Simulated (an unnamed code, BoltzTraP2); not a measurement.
**Band extrema and thermoelectric coefficients of SrCaTe2 (invented, alpha-NaFeO2 type)**

How do electrons and holes move in SrCaTe2 (invented, alpha-NaFeO2 type)? Find the band edges, their curvature and the transport coefficients against doping.

Program: the unnamed code. Level of theory: DFT LDA, scalar-relativistic, plane waves, PAW. Results are calculated unless marked as measured.

## Step 1: The structure

The structure is trigonal, space group R-3m (No. 166). Conventional cell: a = 4.667 Å, b = 4.667 Å, c = 22.863 Å, α = 90.00°, β = 90.00°, γ = 120.00°. Ca has 6 Te at 3.30 Å nearest. Sr has 6 Te at 3.30 Å nearest. Te has 3 Ca at 3.30 Å and 3 Sr at 3.30 Å nearest. Farther neighbours and most contacts between anions are not listed.

Structure file:

```cif
data_structure
_symmetry_space_group_name_H-M 'R-3m:H'
_symmetry_Int_Tables_number 166
_cell_length_a 4.6669
_cell_length_b 4.6669
_cell_length_c 22.8631
_cell_angle_alpha 90.000
_cell_angle_beta 90.000
_cell_angle_gamma 120.000
_cell_volume 431.24
loop_
_atom_site_label
_atom_site_type_symbol
_atom_site_symmetry_multiplicity
_atom_site_Wyckoff_symbol
_atom_site_fract_x
_atom_site_fract_y
_atom_site_fract_z
_atom_site_occupancy
Ca1 Ca 3 a 0.00000 0.00000 0.00000 1
Sr1 Sr 3 b 0.66667 0.33333 0.83333 1
Te1 Te 6 c 0.33333 0.66667 0.91667 1
```

## Step 2: A first look on a coarse mesh

A coarse mesh with broad smearing shows cheaply whether there is a gap and how far the cell is from rest. The later settings follow from it.

The input, input.yaml:

```yaml
crystal:
  lattice:
    - [2.333452, 1.347219, 7.621024]
    - [-2.333452, 1.347219, 7.621024]
    - [0.0, -2.694439, 7.621024]
  atoms:
    - { symbol: Ca, position: [1.0, 0.0, 0.0] }
    - { symbol: Sr, position: [0.5, 0.5, 0.5] }
    - { symbol: Te, position: [0.25, 0.25, 0.25] }
    - { symbol: Te, position: [0.75, 0.75, 0.75] }
kpoints:
  mp_grid: { grid: [6, 6, 6] }
hamiltonian:
  xc: lda
scf:
  occupations: { method: gaussian, width: 0.1 }
output:
  forces: true
  stress: true
  eigenvalues: true
```

Launch:

```
$ dft run input.yaml --threads 2 --pin off --max-ram 5120MiB --backend cpu --events-out ev --progress --plain --runs-dir out
```

Numbers of over 12 decimals in the logs are rounded to 6 here.

What it wrote:

```text
basis.fft_grid_basis auto: the FFT boxes are laid along the combinations [[1, 0, -1], [0, 1, -1], [0, 0, 1]] of the cell's own vectors, 4.667, 4.667 and 8.083 Å long. The dense box has 32×32×60 points. Along the cell's own vectors, as sized, it would have 60×60×60, 3.52 times as many. Of the 12 symmetry operations that the crystal satisfies within crystal.symmetry.tolerance (time reversal apart; of a slab, those that [...]
Engine: dft, aarch64-unknown-linux-gnu
Pseudopotentials: kind: paw
Pseudopotential: Ca, paw, valence charge 10, recommended cutoff 420 eV (normal), Ca.paw
Pseudopotential: Sr, paw, valence charge 10, recommended cutoff 420 eV (normal), Sr.paw
Pseudopotential: Te, paw, valence charge 16, recommended cutoff 420 eV (normal), Te.paw
Functional definition: SPW92
  exchange = slater_x
  correlation = pw_c
Crystal: 4 atoms, lattice volume = 143.748 Å³
Basis set: ecut = 420 eV, 2815 PW (Γ), FFT grids on a1−a3, a2−a3, a3
Bands: 32, of which v1, the nominal top of the filled ones, is band 26 counted from 1 (25 counted from 0)
Symmetry: 12 space group operations
Space group: R-3m (ITA 166), of the structure as read, at distance tolerance 5.2e-5 Å
k-points: 32 of 216
Non-local potential: Ca, projectors of the file, l = 0: 3, l = 1: 2, l = 2: 2
Non-local potential: Sr, projectors of the file, l = 0: 3, l = 1: 2, l = 2: 2
Non-local potential: Te, projectors of the file, l = 0: 2, l = 1: 2, l = 2: 2, l = 3: 2
PAW form: soft (Blöchl's): semilocal exchange-correlation on the pseudo side does not see the compensation charge
PAW frozen core: Ca, regenerated for the run's functional, and the local potential with it (the file was generated under x = pbe(κ = 0.804, μ = 0.219515), c = pbe(β = 0.066725))
PAW frozen core: Sr, regenerated for the run's functional, and the local potential with it (the file was generated under x = pbe(κ = 0.804, μ = 0.219515), c = pbe(β = 0.066725))
PAW frozen core: Te, regenerated for the run's functional, and the local potential with it (the file was generated under x = pbe(κ = 0.804, μ = 0.219515), c = pbe(β = 0.066725))
PAW one-centre angular grid: Ca, 110 points (default); XC on 64 Gauss nodes
PAW one-centre angular grid: Sr, 110 points (default); XC on 64 Gauss nodes
PAW one-centre angular grid: Te, 590 points (default); XC on 64 Gauss nodes
Initial density: superposition of atomic densities (neutral atoms: chi_scale 0, normalization atom), corrected by the library's trained network
Initial wavefunctions: pseudopotential atomic-orbital guess
Functional: x = slater, c = lda
SCF iter   1: F=—  HF=-18878.070629 eV  |F-HF|=—  |Δ(HF+E_count)|=         —  Δρ=4.23e-3  dr2=1.09e-2  ethr=1.77e-3  ⟨swp⟩=8.7  Hψ=5423  notcnv=0
preconditioner: auto → Resta (q_TF=auto, 2.303 Å⁻¹)  ε∞=4.0  [insulator: Δε(μ)=1.603 eV  Ē_g=7.203 eV  σ=0.100 eV  W_gap=1.00  n_scr=28 (ndim 8)  ℏωp=12.4 eV  f_vac=0.001  D(μ)=0.00/eV (n_scr^D=0)  ε∞_Penn≈4.0]
SCF iter   2: F=—  HF=-18878.071015 eV  |F-HF|=—  |Δ(HF+E_count)|=   3.87e-4  Δρ=2.20e-3  dr2=3.35e-3  ethr=2.10e-5  ⟨swp⟩=3.1  Hψ=2477  notcnv=0  defer=3
SCF iter   3: F=—  HF=-18878.070874 eV  |F-HF|=—  |Δ(HF+E_count)|=   1.42e-4  Δρ=4.12e-4  dr2=3.50e-4  ethr=6.44e-6  ⟨swp⟩=2.7  Hψ=1598  notcnv=0
automatic band count: iteration 3 solves 31 bands in place of 32: the levels show a gap, and the empty bands left out lie too high to hold charge; the band table lists the bands solved (type scf.n_extra_bands for more)
SCF iter   4: F=—  HF=-18878.070859 eV  |F-HF|=—  |Δ(HF+E_count)|=   1.52e-5  Δρ=1.16e-4  dr2=1.85e-5  ethr=6.72e-7  ⟨swp⟩=2.0  Hψ=1155  notcnv=0
SCF iter   5: F=—  HF=-18878.070863 eV  |F-HF|=—  |Δ(HF+E_count)|=   4.81e-6  Δρ=2.55e-5  dr2=5.44e-7  ethr=3.57e-8  ⟨swp⟩=3.0  Hψ=1845  notcnv=0
SCF iter   6: F=-18878.070864 eV  HF=-18878.070864 eV  |F-HF|=3.68e-9  |Δ(HF+E_count)|=   2.46e-7  Δρ=6.65e-6  dr2=5.45e-8  ethr=1.92e-10  ⟨swp⟩=10.2  Hψ=5169  notcnv=0
SCF 1 converged in 6 iterations: F = -18878.070864 eV  dr2 = 5.45e-8
  greatest PAW one-centre occupation: 0.999 electrons in one spin orbital (limit 2), on the Te atom at site 3 (counted from 0), in its partial waves of l = 2
SCF converged after 6 iterations
Free energy (F): -18878.070864 eV
Harris-Foulkes:  -18878.070864 eV  (|F-HF|=3.68e-9)
Internal energy: -18878.070864 eV  (E = F + TS)
E sigma→0 (E₀):  -18878.070864 eV
Fermi energy:    7.002401 eV
--- Per-component energies (eV) ---
  E_band       = -816.313285
  E_kinetic    = 884.687272
  E_local      = -4288.698911  (includes V_loc(G=0)·N_el)
  E_nonlocal   = -335.930691
  E_hartree    = 2171.097100
  E_xc         = -554.503329
  E_vxc        = -541.635976  (∫ρ·V_xc dr)
  E_paw        = -12434.743638  (= ΣΔE_a)
  E_vpaw       = -876.926714  (= ΣTr[D̂ρ^β])
  E_aug_tail   = -0.000419  (compensation charges beyond the density's cutoff)
  E_ewald      = -4321.912871
  E_core_change = 1.934624  (= ΣΔE_core)
  E_smearing   = -0.000000  (= −TS)
  E_closure    = 0.000000  (closes the sum)
  Σ components = -18878.070864   (vs F -18878.070864, Δ=0.00e0)
--- Forces (eV/Å), atoms counted from 1 ---
  atom   1  Ca     0.00000000    -0.00000000     0.00000000
  atom   2  Sr     0.00000000     0.00000000     0.00000000
  atom   3  Te     0.00000000    -0.00000001     0.44248440
  atom   4  Te     0.00000000     0.00000001    -0.44248440
  max |Σ_I F_I| component: 5.55e-17 eV/Å
--- Stress (GPa, compression-positive) ---
       -3.417243       0.000000       0.000000
        0.000000      -3.417243       0.000000
        0.000000       0.000000      -3.507359
  P = ⅓ Tr σ = -3.4473 GPa (-34.473 kbar)
--- Band table (eV; the first three rows and the last of 32) ---
  k-point 0: bands = [... 22 lower, 5.1220, 6.1914, 6.1958, 6.1958, 8.7359, 9.2047, 9.2062, 9.2062, ... 1 higher]
  k-point 1: bands = [... 22 lower, 5.1223, 5.1570, 5.8837, 5.9212, 9.0132, 9.3516, 9.6400, 9.7782, ... 1 higher]
  k-point 2: bands = [... 22 lower, 4.3862, 5.1208, 5.3109, 5.5078, 8.8188, 9.3846, 10.0633, 10.2063, ... 1 higher]
  k-point 31: bands = [... 22 lower, 5.4980, 5.4980, 5.6293, 5.6293, 9.0901, 9.2673, 9.6372, 9.6372, ... 1 higher]
```

The job ended after 3.4 s (2 threads of Arm Neoverse V2, shared host; peak memory 0.43 GiB).

This step gave:

- free energy: -18878.0709 eV
- pressure: -3.447 GPa
- energy per atom: -4719.5177 eV
- volume per atom: 35.94 Å³
- VBM k: 0, 0, 0
- CBM k: 0, -0.5, -0.5
- gap on the ground-state mesh: 1.614 eV
- direct gap on the ground-state mesh: 2.469 eV

Force by atom:

```csv
atom,x (eV/Å),y (eV/Å),z (eV/Å),size
Ca1,0.000,0.000,0.000,0.000
Sr2,0.000,0.000,0.000,0.000
Te3,0.000,0.000,0.442,0.442
Te4,0.000,0.000,-0.442,0.442
```

The cell starts stretched (-3.4 GPa), and the mesh shows a gap of 1.61 eV.

## Step 3: Relaxation

Band edges move by tens of meV for each per cent of volume, so cell and ions are relaxed before anything is read from the bands.

input.yaml, the sections that differ from step 2:

```yaml
kpoints:
  mp_grid: { grid: [9, 9, 9] }
scf:
  occupations: { method: gaussian, width: 0.02 }
relax:
  adjacent_minimum: "off"
  f_tol: 0.005
  max_steps: 80
  cell: { stress_tol: 0.05 }
# crystal, hamiltonian, output: as in step 2
```

What it wrote:

```text
[...]
Crystal: 4 atoms, lattice volume = 143.748 Å³
Basis set: ecut = 420 eV, 2815 PW (Γ), FFT grids on a1−a3, a2−a3, a3
Bands: 32, of which v1, the nominal top of the filled ones, is band 26 counted from 1 (25 counted from 0)
Symmetry: 12 space group operations
[...]
k-points: 85 of 729
[...]
SCF iter   1: F=—  HF=-18878.071808 eV  |F-HF|=—  |Δ(HF+E_count)|=         —  Δρ=4.24e-3  dr2=1.10e-2  ethr=1.77e-3  ⟨swp⟩=9.4  Hψ=15013  notcnv=0  defer=2
[...]
SCF iter   6: F=-18878.071975 eV  HF=-18878.071975 eV  |F-HF|=5.13e-9  |Δ(HF+E_count)|=   2.51e-7  Δρ=6.56e-6  dr2=5.15e-8  ethr=1.92e-10  ⟨swp⟩=11.7  Hψ=15012  notcnv=0
SCF 1 converged in 6 iterations: F = -18878.071975 eV  dr2 = 5.15e-8
[...]
relax step   1: F+E_penalty+E_count = -18878.07197460 eV  Δ(F+E_penalty+E_count) = +0.000e0 eV  max|allowed force component| = 4.423e-1 eV/Å  Δτ_max = 0.0000 Å  P = -3.451 GPa  Ω = 143.748 Å³  (6 SCF iters, dr2 threshold 1.00e-7 eV, accepted)
Crystal: 4 atoms, lattice volume = 127.889 Å³
Basis set: ecut = 420 eV, 2467 PW (Γ), FFT grids on a1−a3, a2−a3, a3
[...]
iter 1 solved again at ethr=2.34e-4 eV; its pass at ethr=3.10e-3 eV (dr2=1.22e-1 eV) is discarded
[...]
SCF iter   6: F=-18878.285157 eV  HF=-18878.285157 eV  |F-HF|=6.71e-8  |Δ(HF+E_count)|=   4.56e-8  Δρ=1.26e-5  dr2=1.68e-7  ethr=7.69e-10  ⟨swp⟩=9.7  Hψ=14277  notcnv=0
SCF 2 converged in 6 iterations: F = -18878.285157 eV  dr2 = 1.68e-7
relax step   2: F+E_penalty+E_count = -18878.28515695 eV  Δ(F+E_penalty+E_count) = -2.132e-1 eV  max|allowed force component| = 2.467e-1 eV/Å  Δτ_max = 0.1451 Å  P = +0.403 GPa  Ω = 127.889 Å³  energy of the carried Pulay correction = +1.728e-3 eV  (6 SCF iters, dr2 threshold 4.00e-7 eV, accepted)
Crystal: 4 atoms, lattice volume = 128.415 Å³
Basis set: ecut = 420 eV, 2503 PW (Γ), FFT grids on a1−a3, a2−a3, a3
[...]
SCF iter   5: F=-18878.292370 eV  HF=-18878.292370 eV  |F-HF|=6.78e-8  |Δ(HF+E_count)|=   3.12e-7  Δρ=1.23e-5  dr2=2.66e-7  ethr=7.69e-10  ⟨swp⟩=9.1  Hψ=13571  notcnv=0
SCF 3 converged in 5 iterations: F = -18878.292370 eV  dr2 = 2.66e-7
relax step   3: F+E_penalty+E_count = -18878.29236977 eV  Δ(F+E_penalty+E_count) = -7.213e-3 eV  max|allowed force component| = 1.524e-1 eV/Å  Δτ_max = 0.0688 Å  P = +0.252 GPa  Ω = 128.415 Å³  energy of the carried Pulay correction = +1.668e-3 eV  (5 SCF iters, dr2 threshold 4.00e-7 eV, accepted)
[...]
relax step   4: F+E_penalty+E_count = -18878.29659005 eV  Δ(F+E_penalty+E_count) = -4.220e-3 eV  max|allowed force component| = 1.233e-3 eV/Å  Δτ_max = 0.0262 Å  P = -0.057 GPa  Ω = 129.283 Å³  energy of the carried Pulay correction = +1.568e-3 eV  (5 SCF iters, dr2 threshold 4.00e-7 eV, accepted)
[...]
relax step   5: F+E_penalty+E_count = -18878.29664348 eV  Δ(F+E_penalty+E_count) = -5.342e-5 eV  max|allowed force component| = 4.068e-4 eV/Å  Δτ_max = 0.0003 Å  P = -0.011 GPa  Ω = 129.143 Å³  energy of the carried Pulay correction = +1.584e-3 eV  (4 SCF iters, dr2 threshold 1.16e-8 eV, accepted)
[...]
SCF iter   6: F=-18878.295256 eV  HF=-18878.295256 eV  |F-HF|=3.64e-12  |Δ(HF+E_count)|=  1.09e-11  Δρ=4.88e-8  dr2=3.76e-12  ethr=1.00e-12  ⟨swp⟩=6.0  Hψ=9922  notcnv=0
SCF 6 converged in 6 iterations: F = -18878.295256 eV  dr2 = 3.76e-12
relax step   6: F+E_penalty+E_count = -18878.29525556 eV  Δ(F+E_penalty+E_count) = +1.388e-3 eV  max|allowed force component| = 4.251e-4 eV/Å  Δτ_max = 0.0000 Å  P = -0.017 GPa  Ω = 129.143 Å³  stress off target by 2.21e-2 GPa  SCF on the basis re-selected at this cell (its energy is not comparable with the rows above)  (6 SCF iters)
basis re-selected at this cell: Δ(F+E_penalty+E_count) = +1.388e-3 eV, ΔP = -0.006 GPa vs the last step (what re-selecting the basis moved, of the pressure what is left beyond the Pulay correction that the steps carried, after the strain that the cell walked since its last selection, with what the two solves' SCF thresholds leave and, on support functions, any second-order correction that the steps lacked; it is no measure of the basis error at this ecutwfc). The dense FFT grid was sized anew with the basis: this SCF ran on 32×32×54 points, the steps before it on 32×32×60, so part of this shift can come from that change (see relax.cell in the input reference). [rest of the remark cut]
SCF converged after 6 iterations
Free energy (F): -18878.295256 eV
[...]
Internal energy: -18878.295256 eV  (E = F + TS)
E sigma→0 (E₀):  -18878.295256 eV
Fermi energy:    8.132185 eV
[...]
--- Forces (eV/Å), atoms counted from 1 ---
  atom   1  Ca     0.00000000    -0.00000000     0.00000000
  atom   2  Sr    -0.00000000     0.00000000     0.00000000
  atom   3  Te     0.00000000    -0.00000000     0.00042513
  atom   4  Te    -0.00000000     0.00000000    -0.00042513
  max |Σ_I F_I| component: 7.23e-20 eV/Å
--- Stress (GPa, compression-positive) ---
       -0.022089       0.000000       0.000000
        0.000000      -0.022089      -0.000000
        0.000000      -0.000000      -0.007427
  P = ⅓ Tr σ = -0.0172 GPa (-0.172 kbar)
--- Band table (eV; the first three rows and the last of 85) ---
  k-point 0: bands = [... 22 lower, 6.1428, 7.4401, 7.4401, 7.4632, 10.3753, 10.3869, 10.3869, 10.4841, ... 2 higher]
  k-point 1: bands = [... 22 lower, 6.1467, 6.7915, 7.2657, 7.2695, 10.2793, 10.5668, 10.6636, 10.9564, ... 2 higher]
  k-point 2: bands = [... 22 lower, 5.7774, 6.1533, 6.8445, 6.9282, 10.0765, 10.9670, 11.1192, 11.1796, ... 2 higher]
  k-point 84: bands = [... 22 lower, 6.5055, 6.5139, 6.6076, 6.7345, 10.1635, 10.6749, 10.9674, 11.1890, ... 2 higher]
--- Relaxed structure (5 steps of the walk, 5 accepted, 1 SCFs on fresh bases) ---
  F+E_penalty+E_count = -18878.29525556 eV   max|allowed force component| = 4.251e-4 eV/Å   (the final SCF, on the basis selected at the relaxed cell)
  cell:  # Å, volume = 129.1427 Å³
    - [2.251260, 1.299765, 7.355769]
    - [-2.251260, 1.299765, 7.355769]
    - [0, -2.599531, 7.355769]
  atoms:
    - { symbol: Ca, position: [1.000000, 0.0, 1.1102230246251565e-16] }
    - { symbol: Sr, position: [0.500000, 0.500000, 0.5] }
    - { symbol: Te, position: [0.254474, 0.254474, 0.254474] }
    - { symbol: Te, position: [0.745526, 0.745526, 0.745526] }
```

Wall time 58 s (2 threads); peak memory 0.59 GiB; 1.9 min of CPU time.

Step by step:

```csv
step,energy less that of the first step (eV),largest force component (eV/Å),pressure (GPa),volume (Å³)
1,0.0000,0.4423,-3.45,143.75
2,-0.2132,0.2467,0.40,127.89
3,-0.2204,0.1524,0.25,128.42
4,-0.2246,0.0012,-0.06,129.28
5,-0.2247,0.0004,-0.01,129.14
6*,-0.2233,0.0004,-0.02,129.14
```

Relaxation steps marked * repeat the geometry before them on a plane-wave basis chosen anew for their cell, so energy and pressure can jump there.

The run keeps the 12 symmetry operations that it works with, so distortions that break them were not tested.

| conventional cell, symmetrised | before | after | change |
| --- | --- | --- | --- |
| a (Å) | 4.667 | 4.503 | -3.5 % |
| b (Å) | 4.667 | 4.503 | -3.5 % |
| c (Å) | 22.863 | 22.067 | -3.5 % |
| volume (Å³/atom) | 35.94 | 32.29 | -10.2 % |

The atoms that moved most (Å, as changes of fractional coordinates times the final cell):

```csv
atom,dx,dy,dz,length
Te4,0.000,0.000,-0.099,0.099
Te3,0.000,0.000,0.099,0.099
```

The relaxed structure:

```xyz
4
Lattice="2.2513 1.2998 7.3558 -2.2513 1.2998 7.3558 0.0000 -2.5995 7.3558" Properties=species:S:1:pos:R:3 pbc="T T T"
Ca    2.2513    1.2998    7.3558
Sr    0.0000    0.0000   11.0337
Te    0.0000    0.0000    5.6156
Te    0.0000    0.0000   16.4517
```

This step gave:

```
free energy                         : -18878.2953 eV
pressure                            : -0.01720 GPa
energy per atom                     : -4719.5738 eV
volume per atom                     : 32.29 Å³
CBM k                               : 0.1111, -0.4444, -0.4444
gap on the ground-state mesh        : 1.338 eV
direct gap on the ground-state mesh : 2.299 eV
```

The relaxation ends with a largest force component of 4.2e-4 eV/Å and a pressure of -0.02 GPa.

## Step 4: Relaxation

This relaxation starts from the cell in which the run before ended, with a plane-wave basis chosen for that cell.

input.yaml, the sections that differ from step 3:

```yaml
crystal:
  lattice:
    - [2.2512595183, 1.299765128, 7.3557689623]
    - [-2.2512595183, 1.299765128, 7.3557689623]
    - [0.0, -2.5995307387, 7.355768877]
  atoms:
    - { symbol: Ca, position: [1.0, 0.0, 0.0] }
    - { symbol: Sr, position: [0.5, 0.5, 0.5] }
    - { symbol: Te, position: [0.2544744085, 0.2544744085, 0.2544744085] }
    - { symbol: Te, position: [0.7455255915, 0.7455255915, 0.7455255915] }
output:
  forces: true
  stress: true
  eigenvalues: true
  write_density: true
  write_potential: true
  elf: true
  volumetric_format: npy
# kpoints, hamiltonian, scf, relax: as in step 3
```

What it wrote:

```text
[...]
Crystal: 4 atoms, lattice volume = 129.143 Å³
Basis set: ecut = 420 eV, 2503 PW (Γ), FFT grids on a1−a2, a2, −a2+a3
Bands: 32, of which v1, the nominal top of the filled ones, is band 26 counted from 1 (25 counted from 0)
Symmetry: 12 space group operations
[...]
k-points: 85 of 729
[...]
cell:  # Å, volume = 129.1427 Å³
    - [2.251260, 1.299765, 7.355769]
    - [-2.251260, 1.299765, 7.355769]
    - [0.0, -2.599531, 7.355769]
  atoms:
    - { symbol: Ca, position: [1.0, -5.551115123125783e-17, 5.551115123125783e-17] }
    - { symbol: Sr, position: [0.500000, 0.500000, 0.500000] }
    - { symbol: Te, position: [0.2544744085, 0.2544744085, 0.254474] }
    - { symbol: Te, position: [0.745526, 0.745526, 0.745526] }
[key lines of the parts left out:]
SCF converged after 5 iterations
Free energy (F): -18878.295256 eV
Fermi energy:    8.132186 eV
P = ⅓ Tr σ = -0.0172 GPa (-0.172 kbar)
```

Wall time 22 s (2 threads); peak memory 0.55 GiB.

Little changed from the start: no atom moved by 0.005 Å and no cell edge by 0.1 %.

## Step 5: Tight relaxation

The runs that follow take small differences, which need a base closer to rest than an ordinary relaxation gives.

input.yaml, the sections that differ from step 4:

```yaml
scf:
  occupations: { method: fixed }
output:
  forces: true
  stress: true
  eigenvalues: true
relax:
  adjacent_minimum: "off"
  f_tol: 0.001
  max_steps: 60
  cell: { stress_tol: 0.01 }
# crystal, kpoints, hamiltonian: as in step 4
```

What it wrote:

```text
[...]
Crystal: 4 atoms, lattice volume = 129.143 Å³
Basis set: ecut = 420 eV, 2503 PW (Γ), FFT grids on a1−a3, a2−a3, a3
Bands: 32, of which v1, the nominal top of the filled ones, is band 26 counted from 1 (25 counted from 0)
Symmetry: 12 space group operations
[...]
k-points: 85 of 729
[...]
--- Relaxed structure (2 steps of the walk, 2 accepted, 1 SCFs on fresh bases) ---
[...]
cell:  # Å, volume = 129.0735 Å³
    - [2.250573, 1.299369, 7.356312]
    - [-2.250573, 1.299369, 7.356312]
    - [0, -2.598738, 7.356312]
  atoms:
    - { symbol: Ca, position: [1.0, 5.551115123125783e-17, 0.0] }
    - { symbol: Sr, position: [0.5, 0.5, 0.500000] }
    - { symbol: Te, position: [0.254480, 0.254480, 0.254480] }
    - { symbol: Te, position: [0.745520, 0.745520, 0.745520] }
[key lines of the parts left out:]
SCF converged after 5 iterations
Free energy (F): -18878.295261 eV
Fermi energy:    7.468493 eV
P = ⅓ Tr σ = 0.0051 GPa (0.051 kbar)
```

Elapsed: 28 s, on 2 threads; peak memory 0.55 GiB; 55 s of CPU time.

Little changed from the start: no atom moved by 0.005 Å and no cell edge by 0.1 %.

Numbers from this step:

```
pressure                            : 0.005065 GPa
volume per atom                     : 32.27 Å³
direct gap on the ground-state mesh : 2.298 eV
```

(Part 1 of 3 ends here.)

[Launcher and loader lines and one remark on files are left out of these logs.]

[Logs are printed without paths, hosts, clocks, repeated set-up lines and the standing remarks that a program may print on its own settings, such as how far it seeks lower states.]

[Hosts, paths, dates, database ids (printed as entryN), source tags and the programs' standing remarks are cut or masked in the printed files.]
